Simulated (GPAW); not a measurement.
# zinc-blende (AlAs)₁₋ₓ(InAs)ₓ at x = 0.75: the As K absorption edge

What does the As K edge look like in zinc-blende (AlAs)₁₋ₓ(InAs)ₓ at x = 0.75?

Main program and level: GPAW 26.7.0; X-ray absorption from dipole matrix elements to empty bands, plane-wave PAW PBE.

This is a report of a sequence of runs, with most program output left out.

## (1) The starting structure

The cell holds 16 atoms: 6 In, 8 As and 2 Al. Cell: a = 8.427 Å, b = 8.427 Å, c = 8.427 Å, α = 60.0°, β = 60.0°, γ = 60.0°. 16-atom zinc-blende cell, 6 of 8 Al sites taken by In at random, lattice constants typed for the ends and interpolated (Vegard).

## (2) Relaxation

Bond lengths around the absorber set the edge shape, so the atoms are relaxed before any spectrum.

relax.py

```python
import numpy as np
from ase import Atoms
from ase.parallel import parprint, paropen
from gpaw import GPAW, PW, FermiDirac, Mixer, MixerDif, setup_paths
from ase.optimize import BFGS

atoms = Atoms('InAsInAsInAsInAsInAsInAsAlAsAlAs',
    cell=[[0, 5.95875, 5.95875],
     [5.95875, 0, 5.95875],
     [5.95875, 5.95875, 0]],
    scaled_positions=[[0.998592, 0.997254, 0.997389],
     [0.126168, 0.125374, 0.125554],
     [0.999947, 0.998417, 0.49832],
     [0.127175, 0.126405, 0.622969],
     [0.999535, 0.499227, 0.998249],
     [0.12599, 0.624475, 0.124785],
     [0.997471, 0.501881, 0.50058],
     [0.126553, 0.624658, 0.627303],
     [0.501221, 0.000009, 0.998891],
     [0.624323, 0.124218, 0.126943],
     [0.499402, 0.999582, 0.502316],
     [0.625537, 0.126227, 0.622],
     [0.50183, 0.501468, 0.001897],
     [0.627871, 0.624241, 0.126259],
     [0.500615, 0.49987, 0.495262],
     [0.626547, 0.624832, 0.625072]],
    pbc=True)
atoms.calc = GPAW(legacy_gpaw=True, mode=PW(400, force_complex_dtype=True), xc='PBE', setups={},
    kpts={'size': (3, 3, 3), 'gamma': True}, occupations=FermiDirac(0.08),
    charge=0, mixer=Mixer(0.1, 5, 50), maxiter=150,
    convergence={'density': 0.0001, 'eigenstates': 1e-6}, txt='relax.txt')
steps = []
opt = BFGS(atoms, logfile='-')
opt.attach(lambda: steps.append([atoms.get_potential_energy(), float(np.linalg.norm(atoms.get_forces(), axis=1).max())]))
done = opt.run(fmax=0.05, steps=30)
out = dict(done=bool(done), steps=steps, frac=atoms.get_scaled_positions().tolist())
import json
with paropen('out.json', 'w') as f:
    json.dump(out, f)
```

Started as:

```bash
$ OMP_NUM_THREADS=1 mpirun -n 4 gpaw python relax.py
```

The job ended after 3.5 min (4 MPI ranks of Arm Neoverse V2, shared host; peak memory 0.38 GiB; 14 min of CPU time).

In 4 steps the energy fell by 495 meV (energies extrapolated to zero smearing) and the largest force to 0.040 eV/Å. Atom 16 (As; the text counts from 1, the script from 0) is among those that moved most, by 0.14 Å.

## (3) Ground state of the crystal

The ground state comes first: it tells whether the system has a gap, which decides how the excited electron is treated.

scf.py

```python
import numpy as np
from ase import Atoms
from ase.parallel import parprint, paropen
from gpaw import GPAW, PW, FermiDirac, Mixer, MixerDif, setup_paths
from gpaw.test import gen
setup_paths.insert(0, '.')
gen('As', name='nch1s', xcname='PBE', corehole=(1, 0, 0), write_xml=True)
from gpaw.mpi import world
world.barrier()

atoms = Atoms('InAsInAsInAsInAsInAsInAsAlAsAlAs',
    cell=[[0, 5.95875, 5.95875],
     [5.95875, 0, 5.95875],
     [5.95875, 5.95875, 0]],
    scaled_positions=[[0.9988587, 0.9981654, 0.9992437],
     [0.1255071, 0.1231986, 0.1239394],
     [0.000071, 0.9989503, 0.4994068],
     [0.124768, 0.126035, 0.6236987],
     [0.0005394, 0.4997587, 0.9998292],
     [0.1425355, 0.6188162, 0.1193914],
     [0.9982948, 0.5028592, 0.4997367],
     [0.1424111, 0.6195042, 0.619336],
     [0.5020466, 0.0001114, 0.9987095],
     [0.6194567, 0.1414701, 0.1202877],
     [0.5013666, 0.9978657, 0.5009463],
     [0.6205689, 0.1416187, 0.6183765],
     [0.501278, 0.5002512, 0.0006317],
     [0.6158815, 0.6154917, 0.1348365],
     [0.5010733, 0.5004082, 0.4988279],
     [0.6140907, 0.6136218, 0.636572]],
    pbc=True)
atoms.calc = calc = GPAW(legacy_gpaw=True, mode=PW(400, force_complex_dtype=True), xc='PBE', setups={5: 'nch1s'},
    kpts={'size': (3, 3, 3), 'gamma': True}, occupations=FermiDirac(0.05),
    charge=0, mixer=Mixer(0.1, 5, 50), maxiter=150,
    convergence={'density': 0.0001, 'eigenstates': 1e-6}, txt='scf.txt')
energy = atoms.get_potential_energy() + calc.get_reference_energy()
ef = calc.get_fermi_level()
out = dict(energy=energy, fermi=ef, forces=atoms.get_forces().tolist())
parprint(f'all-electron energy {energy:.4f} eV, Fermi level {ef:.4f} eV')
ev = np.array([[calc.get_eigenvalues(k, s) for k in range(len(calc.get_ibz_k_points()))] for s in range(calc.get_number_of_spins())])
out['homo'], out['lumo'], out['counts'] = ev[ev < ef].max(), ev[ev > ef].min(), sorted(set((ev < ef).sum((0, 2)).tolist()))
out['filled'] = (ev[:, 0] < ef).sum(1).tolist()
import json
with paropen('out.json', 'w') as f:
    json.dump(out, f)
```

Started as:

```bash
$ OMP_NUM_THREADS=1 mpirun -n 4 gpaw python scf.py
```

Wall time 67 s (4 MPI ranks); peak memory 0.37 GiB.

The mesh shows a gap of only 0.21 eV, so the system is treated as a metal and the core electron is put at the Fermi level (neutral cell).

## (4) Cell without a hole, the energy reference

The photon energy needs a difference of total energies, so the cell and mesh of the coming hole run are first run without a hole.

Edit scf.py of step 3 so:

```diff
@@ -32,3 +32,3 @@
 atoms.calc = calc = GPAW(legacy_gpaw=True, mode=PW(400, force_complex_dtype=True), xc='PBE', setups={5: 'nch1s'},
-    kpts={'size': (3, 3, 3), 'gamma': True}, occupations=FermiDirac(0.05),
+    kpts={'size': (3, 3, 3), 'gamma': True}, occupations=FermiDirac(0.1),
     charge=0, mixer=Mixer(0.1, 5, 50), maxiter=150,
```

Elapsed: 67 s, on 4 MPI ranks; peak memory 0.37 GiB.

Reference energy: -1465148.132 eV with the cores included.

## (5) Spectrum with XCH, As atom 6

The holes are 8.4 Å apart. In GPAW the data set carries the hole's charge, so charge=0 means a charged cell and charge=-1 a neutral one. The excited electron is kept in the cell, where it fills the lowest empty states and screens the hole. After the field has converged, empty bands are computed with the density fixed and the dipole matrix elements are summed.

The absorber has 1 Al at 2.47 Å and 3 In at 2.61 Å (distorted tetrahedral).

xas.py

```python
import numpy as np
from ase import Atoms
from ase.parallel import parprint, paropen
from gpaw import GPAW, PW, FermiDirac, Mixer, MixerDif, setup_paths
from gpaw.test import gen
setup_paths.insert(0, '.')
gen('As', name='fch1s', xcname='PBE', corehole=(1, 0, 1), write_xml=True)
from gpaw.mpi import world
world.barrier()

atoms = Atoms('InAsInAsInAsInAsInAsInAsAlAsAlAs',
    cell=[[0, 5.95875, 5.95875],
     [5.95875, 0, 5.95875],
     [5.95875, 5.95875, 0]],
    scaled_positions=[[0.9988587, 0.9981654, 0.9992437],
     [0.1255071, 0.1231986, 0.1239394],
     [0.000071, 0.9989503, 0.4994068],
     [0.124768, 0.126035, 0.6236987],
     [0.0005394, 0.4997587, 0.9998292],
     [0.1425355, 0.6188162, 0.1193914],
     [0.9982948, 0.5028592, 0.4997367],
     [0.1424111, 0.6195042, 0.619336],
     [0.5020466, 0.0001114, 0.9987095],
     [0.6194567, 0.1414701, 0.1202877],
     [0.5013666, 0.9978657, 0.5009463],
     [0.6205689, 0.1416187, 0.6183765],
     [0.501278, 0.5002512, 0.0006317],
     [0.6158815, 0.6154917, 0.1348365],
     [0.5010733, 0.5004082, 0.4988279],
     [0.6140907, 0.6136218, 0.636572]],
    pbc=True)
atoms.calc = calc = GPAW(legacy_gpaw=True, mode=PW(400, force_complex_dtype=True), xc='PBE', setups={5: 'fch1s'},
    kpts={'size': (3, 3, 3), 'gamma': True}, occupations=FermiDirac(0.1),
    charge=-1, mixer=Mixer(0.1, 5, 50), maxiter=150,
    convergence={'density': 0.0001, 'eigenstates': 1e-6}, txt='scf.txt')
energy = atoms.get_potential_energy() + calc.get_reference_energy()
ef = calc.get_fermi_level()
out = dict(energy=energy, fermi=ef, forces=atoms.get_forces().tolist())
parprint(f'all-electron energy {energy:.4f} eV, Fermi level {ef:.4f} eV')
ev = np.array([[calc.get_eigenvalues(k, s) for k in range(len(calc.get_ibz_k_points()))] for s in range(calc.get_number_of_spins())])
out['homo'], out['lumo'], out['counts'] = ev[ev < ef].max(), ev[ev > ef].min(), sorted(set((ev < ef).sum((0, 2)).tolist()))
out['filled'] = (ev[:, 0] < ef).sum(1).tolist()

from ase.units import Ha
from gpaw.xas import dipole_matrix_elements
nb = int(calc.get_number_of_electrons() / 2) + 216
top, nb = nb, nb + 8 + nb // 12
nscf = calc.fixed_density(kpts={'size': (4, 4, 4), 'gamma': True}, nbands=nb,
    convergence={'bands': top, 'eigenstates': 5e-3}, maxiter=60, txt='nscf.txt')
cell = atoms.cell.array
ops = [cell.T @ U.T @ np.linalg.inv(cell.T) for U in nscf.wfs.kd.symmetry.op_scc]
E = np.arange(-6, 30, 0.1)
fwhm = np.interp(E, [4, 25], [2.14, 3.5])
Y, X, zero, highest = 0, 0, 1e9, 1e9
for spin in range(nscf.get_number_of_spins()):
    wfs = nscf.wfs
    mine = wfs.bd.get_slice()  # this rank's bands
    A = dipole_matrix_elements(wfs.setups[5])
    eps = np.zeros((wfs.kd.nibzkpts, nb))
    d = np.zeros((3, A.shape[1], wfs.kd.nibzkpts, nb), complex)
    for kpt in wfs.kpt_u:
        if kpt.s == spin and 5 in kpt.P_ani:
            eps[kpt.k, mine] = kpt.eps_n * Ha
            d[:, :, kpt.k, mine] = (kpt.weight * wfs.nspins / 2) ** 0.5 * np.inner(A, kpt.P_ani[5])
    world.sum(eps)
    world.sum(d)
    T = np.einsum('amkn,bmkn->abkn', d, d.conj()).real
    T = sum(np.einsum('ai,ijkn,bj->abkn', R, T, R) for R in ops) / len(ops)
    empty = eps > ef
    zero, highest = min(zero, eps[empty].min()), min(highest, eps[:, top - 1].min())
    lines = [(eps, T, empty)] if spin == 0 else lines + [(eps, T, empty)]
for eps, T, empty in lines:
    f = np.einsum('aakn->akn', T).reshape(3, -1)
    x = eps.ravel() - zero
    w = np.interp(x, E, fwhm) / 2.35482
    g = np.exp(-0.5 * ((E[:, None] - x) / w) ** 2) / (w * (2 * np.pi) ** 0.5)
    Y = Y + (f * empty.ravel()) @ g.T
    X = X + (f * ~empty.ravel()) @ g.T
out.update(E=E.round(2).tolist(), xas=Y.tolist(), xes=X.tolist(), zero=zero, valid=highest - zero, nk=len(eps), nb=nb)
for i in range(0, len(E), 10):
    parprint(f'{E[i]:7.2f}', *(f'{v:10.3e}' for v in Y[:, i]))
import json
with paropen('out.json', 'w') as f:
    json.dump(out, f)
```

Started as:

```bash
$ OMP_NUM_THREADS=1 mpirun -n 4 gpaw python xas.py
```

Run time: 9.4 min. Hardware: 4 MPI ranks; peak memory 0.96 GiB.

The As K spectrum, As atom 6, excited-electron core hole (neutral cell) (energy from the lowest empty level; intensity scaled to a mean of 1 over the first 20 eV):

```csv
E (eV),intensity
-2.0,0.02
-1.5,0.06
-1.0,0.17
-0.5,0.39
0.0,0.68
0.5,0.97
1.0,1.15
1.5,1.24
2.0,1.30
2.5,1.38
3.0,1.45
3.5,1.46
4.0,1.41
4.5,1.37
5.0,1.36
5.5,1.35
6.0,1.30
6.5,1.23
7.0,1.14
7.5,1.04
8.0,0.92
8.5,0.81
9.0,0.72
9.5,0.70
10.0,0.72
10.5,0.77
11.0,0.82
11.5,0.86
12.0,0.87
12.5,0.86
13.0,0.85
13.5,0.84
14.0,0.84
14.5,0.85
15.0,0.85
15.5,0.85
16.0,0.84
16.5,0.82
17.0,0.81
17.5,0.81
18.0,0.84
18.5,0.87
19.0,0.90
19.5,0.93
20.0,0.95
20.5,0.96
21.0,0.97
21.5,0.98
22.0,0.99
22.5,0.99
23.0,0.96
23.5,0.92
24.0,0.87
24.5,0.82
25.0,0.78
25.5,0.76
26.0,0.76
26.5,0.79
27.0,0.83
27.5,0.88
```

Main maxima below 27 eV (height): 3.2 eV (1.46), 12.0 eV (0.87) and 22.2 eV (0.99). A K edge sees empty p states on the absorber.

The energy difference (zero at 11902 eV) isn't read as a photon energy: for so heavy an absorber the terms left out (the hole's spin, the functional's error) amount to tens of eV or more.

## (6) Reference energy of the cell

The absorbing element, whose data set is made anew, changes for the next run, so it gets a reference energy of its own.

Edit scf.py of step 4 so:

```diff
@@ -6,3 +6,3 @@
 setup_paths.insert(0, '.')
-gen('As', name='nch1s', xcname='PBE', corehole=(1, 0, 0), write_xml=True)
+gen('Al', name='nch1s', xcname='PBE', corehole=(1, 0, 0), write_xml=True)
 from gpaw.mpi import world
@@ -31,3 +31,3 @@
     pbc=True)
-atoms.calc = calc = GPAW(legacy_gpaw=True, mode=PW(400, force_complex_dtype=True), xc='PBE', setups={5: 'nch1s'},
+atoms.calc = calc = GPAW(legacy_gpaw=True, mode=PW(400, force_complex_dtype=True), xc='PBE', setups={12: 'nch1s'},
     kpts={'size': (3, 3, 3), 'gamma': True}, occupations=FermiDirac(0.1),
```

Started as:

```bash
$ OMP_NUM_THREADS=1 mpirun -n 4 gpaw python scf.py
```

The job ended after 69 s (4 MPI ranks; peak memory 0.37 GiB; 4.6 min of CPU time).

Reference energy: -1465148.132 eV with the cores included.

## (7) Spectrum with XCH, Al atom 13

The holes are 8.4 Å apart. The excited electron is kept in the cell, where it fills the lowest empty states and screens the hole. After the field has converged, empty bands are computed with the density fixed and the dipole matrix elements are summed.

The absorber has 2 As at 2.47 Å and 2 As at 2.51 Å (tetrahedral).

Edit xas.py of step 5 so:

```diff
@@ -6,3 +6,3 @@
 setup_paths.insert(0, '.')
-gen('As', name='fch1s', xcname='PBE', corehole=(1, 0, 1), write_xml=True)
+gen('Al', name='fch1s', xcname='PBE', corehole=(1, 0, 1), write_xml=True)
 from gpaw.mpi import world
@@ -31,3 +31,3 @@
     pbc=True)
-atoms.calc = calc = GPAW(legacy_gpaw=True, mode=PW(400, force_complex_dtype=True), xc='PBE', setups={5: 'fch1s'},
+atoms.calc = calc = GPAW(legacy_gpaw=True, mode=PW(400, force_complex_dtype=True), xc='PBE', setups={12: 'fch1s'},
     kpts={'size': (3, 3, 3), 'gamma': True}, occupations=FermiDirac(0.1),
@@ -52,3 +52,3 @@
 E = np.arange(-6, 30, 0.1)
-fwhm = np.interp(E, [4, 25], [2.14, 3.5])
+fwhm = np.interp(E, [4, 25], [0.9, 3.5])
 Y, X, zero, highest = 0, 0, 1e9, 1e9
@@ -57,3 +57,3 @@
     mine = wfs.bd.get_slice()  # this rank's bands
-    A = dipole_matrix_elements(wfs.setups[5])
+    A = dipole_matrix_elements(wfs.setups[12])
     eps = np.zeros((wfs.kd.nibzkpts, nb))
@@ -61,5 +61,5 @@
     for kpt in wfs.kpt_u:
-        if kpt.s == spin and 5 in kpt.P_ani:
+        if kpt.s == spin and 12 in kpt.P_ani:
             eps[kpt.k, mine] = kpt.eps_n * Ha
-            d[:, :, kpt.k, mine] = (kpt.weight * wfs.nspins / 2) ** 0.5 * np.inner(A, kpt.P_ani[5])
+            d[:, :, kpt.k, mine] = (kpt.weight * wfs.nspins / 2) ** 0.5 * np.inner(A, kpt.P_ani[12])
     world.sum(eps)
```

Started as:

```bash
$ OMP_NUM_THREADS=1 mpirun -n 4 gpaw python xas.py
```

It took 9.6 min on 4 MPI ranks; peak memory 0.96 GiB.

The Al K spectrum, Al atom 13, excited-electron core hole (neutral cell) (energy from the lowest empty level; intensity scaled to a mean of 1 over the first 20 eV):

```csv
E (eV),isotropic,ε ∥ x,ε ∥ z
-2.0,0.00,0.00,0.00
-1.4,0.00,0.00,0.00
-0.8,0.04,0.03,0.04
-0.2,0.53,0.49,0.60
0.4,1.31,1.24,1.46
1.0,1.55,1.50,1.67
1.6,1.24,1.23,1.25
2.2,1.62,1.59,1.69
2.8,2.55,2.69,2.27
3.4,1.66,1.73,1.52
4.0,1.13,1.16,1.08
4.6,0.92,0.93,0.88
5.2,1.03,1.02,1.04
5.8,0.94,0.91,0.99
6.4,0.85,0.83,0.90
7.0,0.90,0.89,0.92
7.6,0.98,0.99,0.96
8.2,1.09,1.12,1.04
8.8,1.18,1.20,1.16
9.4,1.25,1.24,1.26
10.0,1.22,1.21,1.23
10.6,1.08,1.08,1.08
11.2,0.89,0.89,0.89
11.8,0.71,0.71,0.72
12.4,0.59,0.58,0.60
13.0,0.54,0.55,0.54
13.6,0.57,0.59,0.54
14.2,0.64,0.66,0.60
14.8,0.71,0.73,0.68
15.4,0.73,0.74,0.72
16.0,0.72,0.72,0.72
16.6,0.69,0.69,0.69
17.2,0.69,0.69,0.69
17.8,0.72,0.72,0.72
18.4,0.75,0.75,0.77
19.0,0.78,0.77,0.81
19.6,0.79,0.77,0.84
20.2,0.81,0.79,0.86
20.8,0.83,0.81,0.87
21.4,0.86,0.84,0.88
22.0,0.87,0.86,0.88
22.6,0.85,0.85,0.87
23.2,0.83,0.83,0.84
23.8,0.81,0.81,0.81
24.4,0.80,0.80,0.79
25.0,0.79,0.80,0.78
25.6,0.79,0.80,0.77
26.2,0.78,0.78,0.76
26.8,0.75,0.76,0.74
27.4,0.73,0.73,0.73
28.0,0.71,0.71,0.72
```

Main maxima below 24 eV (height): 1.0 eV (1.55), 2.8 eV (2.55), 5.3 eV (1.03), 9.6 eV (1.25), 15.4 eV (0.73) and 22.0 eV (0.87). 

The total-energy difference is 1571.96 eV. One term is added: -13.99 eV, since the hole is spin-paired here and a spin-polarised one costs that much less in the free atom (computed apart). The photon energy is then 1557.97 eV. The tabulated edge of the element is 1559 eV. The functional leaves an error of a few eV in such absolute values.

## (8) What came out

- absorber and edge: As K, atom 6 of the ground-state input (counted from 1)
- surroundings: 1 Al at 2.47 Å and 3 In at 2.61 Å (distorted tetrahedral)
- highest intensity below 24 eV: 3.2 eV above the zero, height 1.46

The As K edge of atom 6, with 1 Al at 2.47 Å and 3 In at 2.61 Å (distorted tetrahedral), has its highest intensity of the first 24 eV at 3.2 eV above the zero, 1.5 times the mean level of the first 20 eV (Gaussian full width 2.14 eV up to 4 eV, rising linearly to 3.5 eV at 25 eV). The script folds with a Gaussian, whereas the core hole's own line is a Lorentzian, so the onset is too steep and the first peak too high.

[Logs are printed without paths, hosts, clocks, repeated set-up lines and the standing remarks that a program may print on its own settings, such as how far it seeks lower states.]

[Hosts, paths, dates, database ids (printed as entryN), source tags and the programs' standing remarks are cut or masked in the printed files.]

[Lists of maxima count a maximum above −3 eV only where it reaches 4 % of the highest in the window and stands out from its surroundings by 2 % of it (1.5 % where it reaches 55 %); shoulders and weaker maxima are passed over, and of the rest the first, up to two pre-edge ones and the few strongest are named.]
